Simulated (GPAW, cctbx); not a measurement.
# CsCu3: deformation density and structure factors from DFT

Aim: compute the bonding part of the density of CsCu3, find which reflections carry it, and see how it biases an ordinary refinement.

The start was made by putting kin elements into a known structure type; the compound need not exist, or be stable, in this form. All numbers below are calculated.

## 1. Relax the structure

The density hangs on the geometry, so cell and atoms are relaxed first, with the symmetry held. The cutoff is set higher than for the density because stress converges slowly with plane waves.

Settings: GPAW 26.7.0, PBE, 570 eV, 4×4×4 k-points, Fermi–Dirac width 0.1 eV, BFGS to 0.03 eV/Å.

```text
cell
1.0
     4.898000000    0.000000000    0.000000000
     0.000000000    4.898000000    0.000000000
    -2.449000000   -2.449000000    5.131000000
Cs Cu
1 3
Direct
0.000000000 0.000000000 0.000000000
0.500000000 0.500000000 0.000000000
0.750000000 0.250000000 0.500000000
0.250000000 0.750000000 0.500000000
```

```console
$ OMP_NUM_THREADS=1 mpirun -n 4 gpaw python run.py > gpaw.log
```

```text
BFGS:    0       -7.278788        0.695918
BFGS:    1       -7.298587        0.686543
BFGS:    2       -7.564498        0.526453
BFGS:    3       -7.747809        0.316308
...
BFGS:    8       -7.815213        0.095566
BFGS:    9       -7.818314        0.052321
BFGS:   10       -7.819215        0.020738
cell  4.3032 4.3032 5.6281  112.48 112.48 90.00
volume 87.672 A^3, largest force 0.000 eV/A, largest stress 0.15 GPa
```

The cell moved far, while the k-mesh and basis were chosen for the start, so the final shape may be somewhat biased.

After 10 steps the volume has changed by -28.8 % and the energy by -0.540 eV; the largest stress left is 0.15 GPa. It took 1.8 min on 4 cores of Arm Neoverse V1 (shared host), peak memory 1 GiB.

Relaxed structure: I4/mmm (no. 139), a = 4.3032 Å, b = 4.3032 Å, c = 9.4692 Å, α = 90.00°, β = 90.00°, γ = 90.00°.

| atom | mult. | x | y | z |
| --- | --- | --- | --- | --- |
| Cs1 | 2 | 0 | 0 | 0 |
| Cu1 | 2 | 1/2 | 1/2 | 0 |
| Cu2 | 4 | 1/2 | 0 | 1/4 |

## 2. Density and charge transfer

X-rays see the whole electron density, so the PAW density is rebuilt with its core regions. Subtracting spherical free atoms from the same code cancels the cores and leaves the deformation density Δρ, the part due to bonding.

Settings: PBE, 450 eV, 6×6×6 k-points, Fermi–Dirac width 0.1 eV; primitive cell of 4 atoms.

```console
$ OMP_NUM_THREADS=1 mpirun -n 4 gpaw python run.py > gpaw.log
```

```text
|iter:   1|       0s |   -9.440755 | +0.19 |       |
|iter:   2|       1s |   -8.645109 | -1.82 | -1.01 |
|iter:   3|       2s |   -7.841069 | -1.38 | -1.15 |
...
|iter:   8|       9s |   -7.717400c| -5.15 | -3.09 |
|iter:   9|      10s |   -7.717405c| -6.34 | -3.63 |
|iter:  10|      11s |   -7.717406c| -7.40c| -4.10c|
```

```text
gpts.py:43: UserWarning: Initial realspace grid (24,24,28) inconsistent with symmetries.
gpts.py:43: UserWarning: Initial realspace grid (24,24,28) inconsistent with symmetries.
gpts.py:43: UserWarning: Initial realspace grid (24,24,28) inconsistent with symmetries.
gpts.py:43: UserWarning: Initial realspace grid (24,24,28) inconsistent with symmetries.
gpts.py:70: UserWarning: Using symmetrized grid: (28,28,28).
gpts.py:70: UserWarning: Using symmetrized grid: (28,28,28).
gpts.py:70: UserWarning: Using symmetrized grid: (28,28,28).
gpts.py:70: UserWarning: Using symmetrized grid: (28,28,28).
grid (56, 56, 56)  electrons 142.000  moved by bonding 0.594 e
deformation density beyond 0.5 A of the nuclei: max 0.024, min -0.140 e/A^3
atom        x       y       z   Voronoi charge  moment
Cs1    0.0000  0.0000  0.0000      0.091       0.00
Cu2    0.5000  0.5000  0.0000     -0.062       0.00
Cu3    0.7500  0.2500  0.5000     -0.015       0.00
Cu4    0.2500  0.7500  0.5000     -0.015       0.00
mean inner potential of superposed free atoms 17.650 V
total magnetic moment 0.000 muB
```

Deformation density in a plane through the shortest contact of the Cs atom at the origin, in 0.01 e/Å³ (clipped at ±99); x from -1.6 to 4.6 Å, y from 2.4 down to -2.4 Å:

```text
  0   1   1  -1  -1  -1   1   1   0  -1  -2  -2  -2  -2  -1   0
  0   0   1   1   1   1   1   0  -1  -1  -1  -1  -1  -1  -1   0
 -1   0   0   1   1   1   0   0  -1   0   0   1   1   0  -1   0
  0  -1  -1   0   0   0  -1  -1   0   0   1   1   1   1   0  -1
  0  -1  -1  -2  -2  -2  -1   0   0   1   1   0   0   1   1   0
  1   0  -2  -1   .  -2  -1   0   1   1  -4   .  -7   0   1   0
  1   0  -2   .   .  -1  -1   0   1   1  -1   .   .   0   1   1
  1   0  -2  -1   .  -2  -1   0   1   1  -4   .  -7   0   1   0
  0  -1  -1  -2  -2  -2  -1   0   0   1   1   0   0   1   1   0
  0  -1  -1   0   0   0  -1  -1   0   0   1   1   1   1   0  -1
 -1   0   0   1   1   1   0   0  -1   0   0   1   1   0  -1   0
  0   0   1   1   1   1   1   0  -1  -1  -1  -1  -1  -1  -1   0
  0   1   1  -1  -1  -1   1   1   0  -1  -2  -2  -2  -2  -1   0
```

Atoms in or within 0.15 Å of the plane: Cs (0.0, 0.0), Cu (3.0, 0.0) Å. Dots mark points within about 0.45 Å of a nucleus; large values next to them are atomic features.

Cu gains most (-0.03 e) and Cs loses most (+0.09 e), in averages over each element's sites, as electronegativity suggests. Along the shortest contact from the Cs atom at the map's origin, Cs–Cu at 3.04 Å, Δρ is +0.01 e/Å³ at the midpoint: little piles up between the atoms, as is usual in a metallic crystal, which this run finds. At the midpoints of other shortest contacts it is +0.02 (Cu–Cu, 3.04 Å) e/Å³. Point values carry grid noise of about 0.01 e/Å³. The run needed 10 iterations, 18 s.

## 3. From the density to structure factors

The Fourier components of Δρ, added to those of the free atoms, give the static X-ray structure factors; the Mott–Bethe relation turns them into the Fourier components V of the potential that fast electrons feel.

```text
static structure factors of the conventional cell: F in electrons, V (Mott-Bethe) in volts
   h  k  l      d  |F| table  |F| free   |F| DFT   change   |V| free  |V| DFT  change %
   0  0  2  4.7346    46.665    46.842    46.792   -0.050     3.022    3.052      1.0
   1  0  1  3.9176    45.296    45.475    45.412   -0.063     2.618    2.643      1.0
   1  1  0  3.0428    42.948    43.188    43.421    0.232     2.133    2.076     -2.6
   1  1  2  2.5598   230.671   229.851   229.082   -0.769     9.275    9.406      1.4
   1  0  3  2.5451    40.917    41.248    41.499    0.251     1.821    1.778     -2.3
   0  0  4  2.3673   225.054   224.172   223.303   -0.869     8.764    8.892      1.5
   2  0  0  2.1516   217.647   216.726   215.927   -0.798     8.141    8.238      1.2
   2  0  2  1.9588    37.772    38.174    38.296    0.122     1.387    1.375     -0.9
   2  1  1  1.8859    37.343    37.736    37.976    0.240     1.326    1.304     -1.7
   1  1  4  1.8684    37.240    37.631    37.876    0.245     1.311    1.289     -1.7
   1  0  5  1.7334    36.440    36.794    36.880    0.086     1.194    1.188     -0.6
   2  1  3  1.6431    35.906    36.220    36.388    0.168     1.114    1.102     -1.1
   2  0  4  1.5922   190.604   189.899   189.588   -0.312     6.236    6.257      0.3
   0  0  6  1.5782    35.523    35.802    36.054    0.253     1.055    1.038     -1.6
```

The largest X-ray change is -0.87 e on 004, 0.4 % of |F|. For electrons V goes as (Z − F)/g², so a change of F counts against Z − F, which is small at low angle and wherever the atoms' terms cancel: |V| of 110 moves by -2.6 % (2.13 to 2.08 V) against +0.5 % in |F|. The last three rows still change by up to 0.31 e; the table stops while the angles are still low. The tabulated Hartree–Fock atoms differ from the free DFT atoms by up to 0.92 e, so the choice of reference atom matters too.

## 4. The functional ladder

The same geometry is run with other functionals, to see whether the bonding signal is larger than the spread between approximations. Free atoms are LDA for LDA and PBE otherwise; meta-GGAs and hybrids keep PBE cores. Any other changed setting is in the row's label.

```
   run  ΔF 004 (e)  ΔF 200 (e)  ΔF 112 (e)  q(Cu) (e)  moved (e)  time
   PBE      -0.869      -0.798      -0.769     -0.031      0.594  18 s
   LDA      -0.877      -0.820      -0.774     -0.028      0.594  18 s
r2SCAN      -0.748      -0.676      -0.632     -0.034      0.557  59 s
```

At the base's settings ΔF(004) spans -0.877 to -0.748 e, a spread of 15 % of the PBE value; over the three listed reflections the spread is at most 18 %, so sign and size hold across the functionals. Times are from shared hosts.

## 5. What a spherical-atom refinement makes of it

Routine crystallography fits spherical atoms. To see the bias, intensities are simulated from tabulated atoms plus the DFT change ΔF, so that bonding alone can misfit (2938 reflections of the full sphere, merged to the counts below, to 0.5 Å, 1 % proportional noise plus counting noise, assumed isotropic U as listed, Δρ smeared by the mean U) and refined with cctbx over different ranges.

```
                    range  data      R1  GooF  U Cs1 (true 0.0073)  U Cu1 (true 0.0092)  U Cu2 (true 0.0092)  largest shift (Å)  Δρ max, min (e/Å³)
                 all data   252  0.0039  1.00               0.0073               0.0092               0.0092             0.0000         0.32, -0.26
 low resolution, d > 0.84    64  0.0038  1.23               0.0073               0.0092               0.0092             0.0000         0.11, -0.15
     high order, d < 0.75   168  0.0040  0.94               0.0073               0.0092               0.0093             0.0000         0.26, -0.18
occupancies free, d > 0.7   102  0.0032  1.02               0.0073               0.0090               0.0091             0.0000         0.14, -0.11
```

With all data GooF is 1.00, so at this noise the bonding hardly shows; the top residual peak lies 1.17 Å from Cu and 2.46 Å from Cu. No U is off by more than 3 s.u. at low resolution. Symmetry fixes every coordinate, so the shifts are zero by construction. With Cs1 held at 1 and the scale free, the other occupancies refine to Cu1 0.994(0.002) and Cu2 0.995(0.001), on sites that are all full: they absorb part of the misfit, and only ratios to the fixed site mean anything.

## 6. Answer

Bonding moves 0.59 e in the primitive cell of CsCu3 and changes the structure factors of the conventional cell in the table above by at most 0.87 e (004, 0.4 %), and among reflections above 2 % of the strongest by up to 0.7 % (006). The shortest bond, Cs–Cu, has Δρ = +0.01 e/Å³ at its midpoint, with no localised bond charge. At the base's settings ΔF(004) spans -0.877 to -0.748 e, a spread of 15 % of the PBE value; over the three listed reflections the spread is at most 18 %, so sign and size hold across the functionals. With all data GooF is 1.00, so at this noise the bonding hardly shows. Limits: static density, frozen cores, no spin–orbit coupling.

[Outputs are excerpts: Python notices, other lines and further rows are left out; steps that failed or that the build refused (PBEsol, TPSS) are not shown.]

[Logs are printed without paths, hosts, clocks, repeated set-up lines and the standing remarks that a program may print on its own settings, such as how far it seeks lower states.]
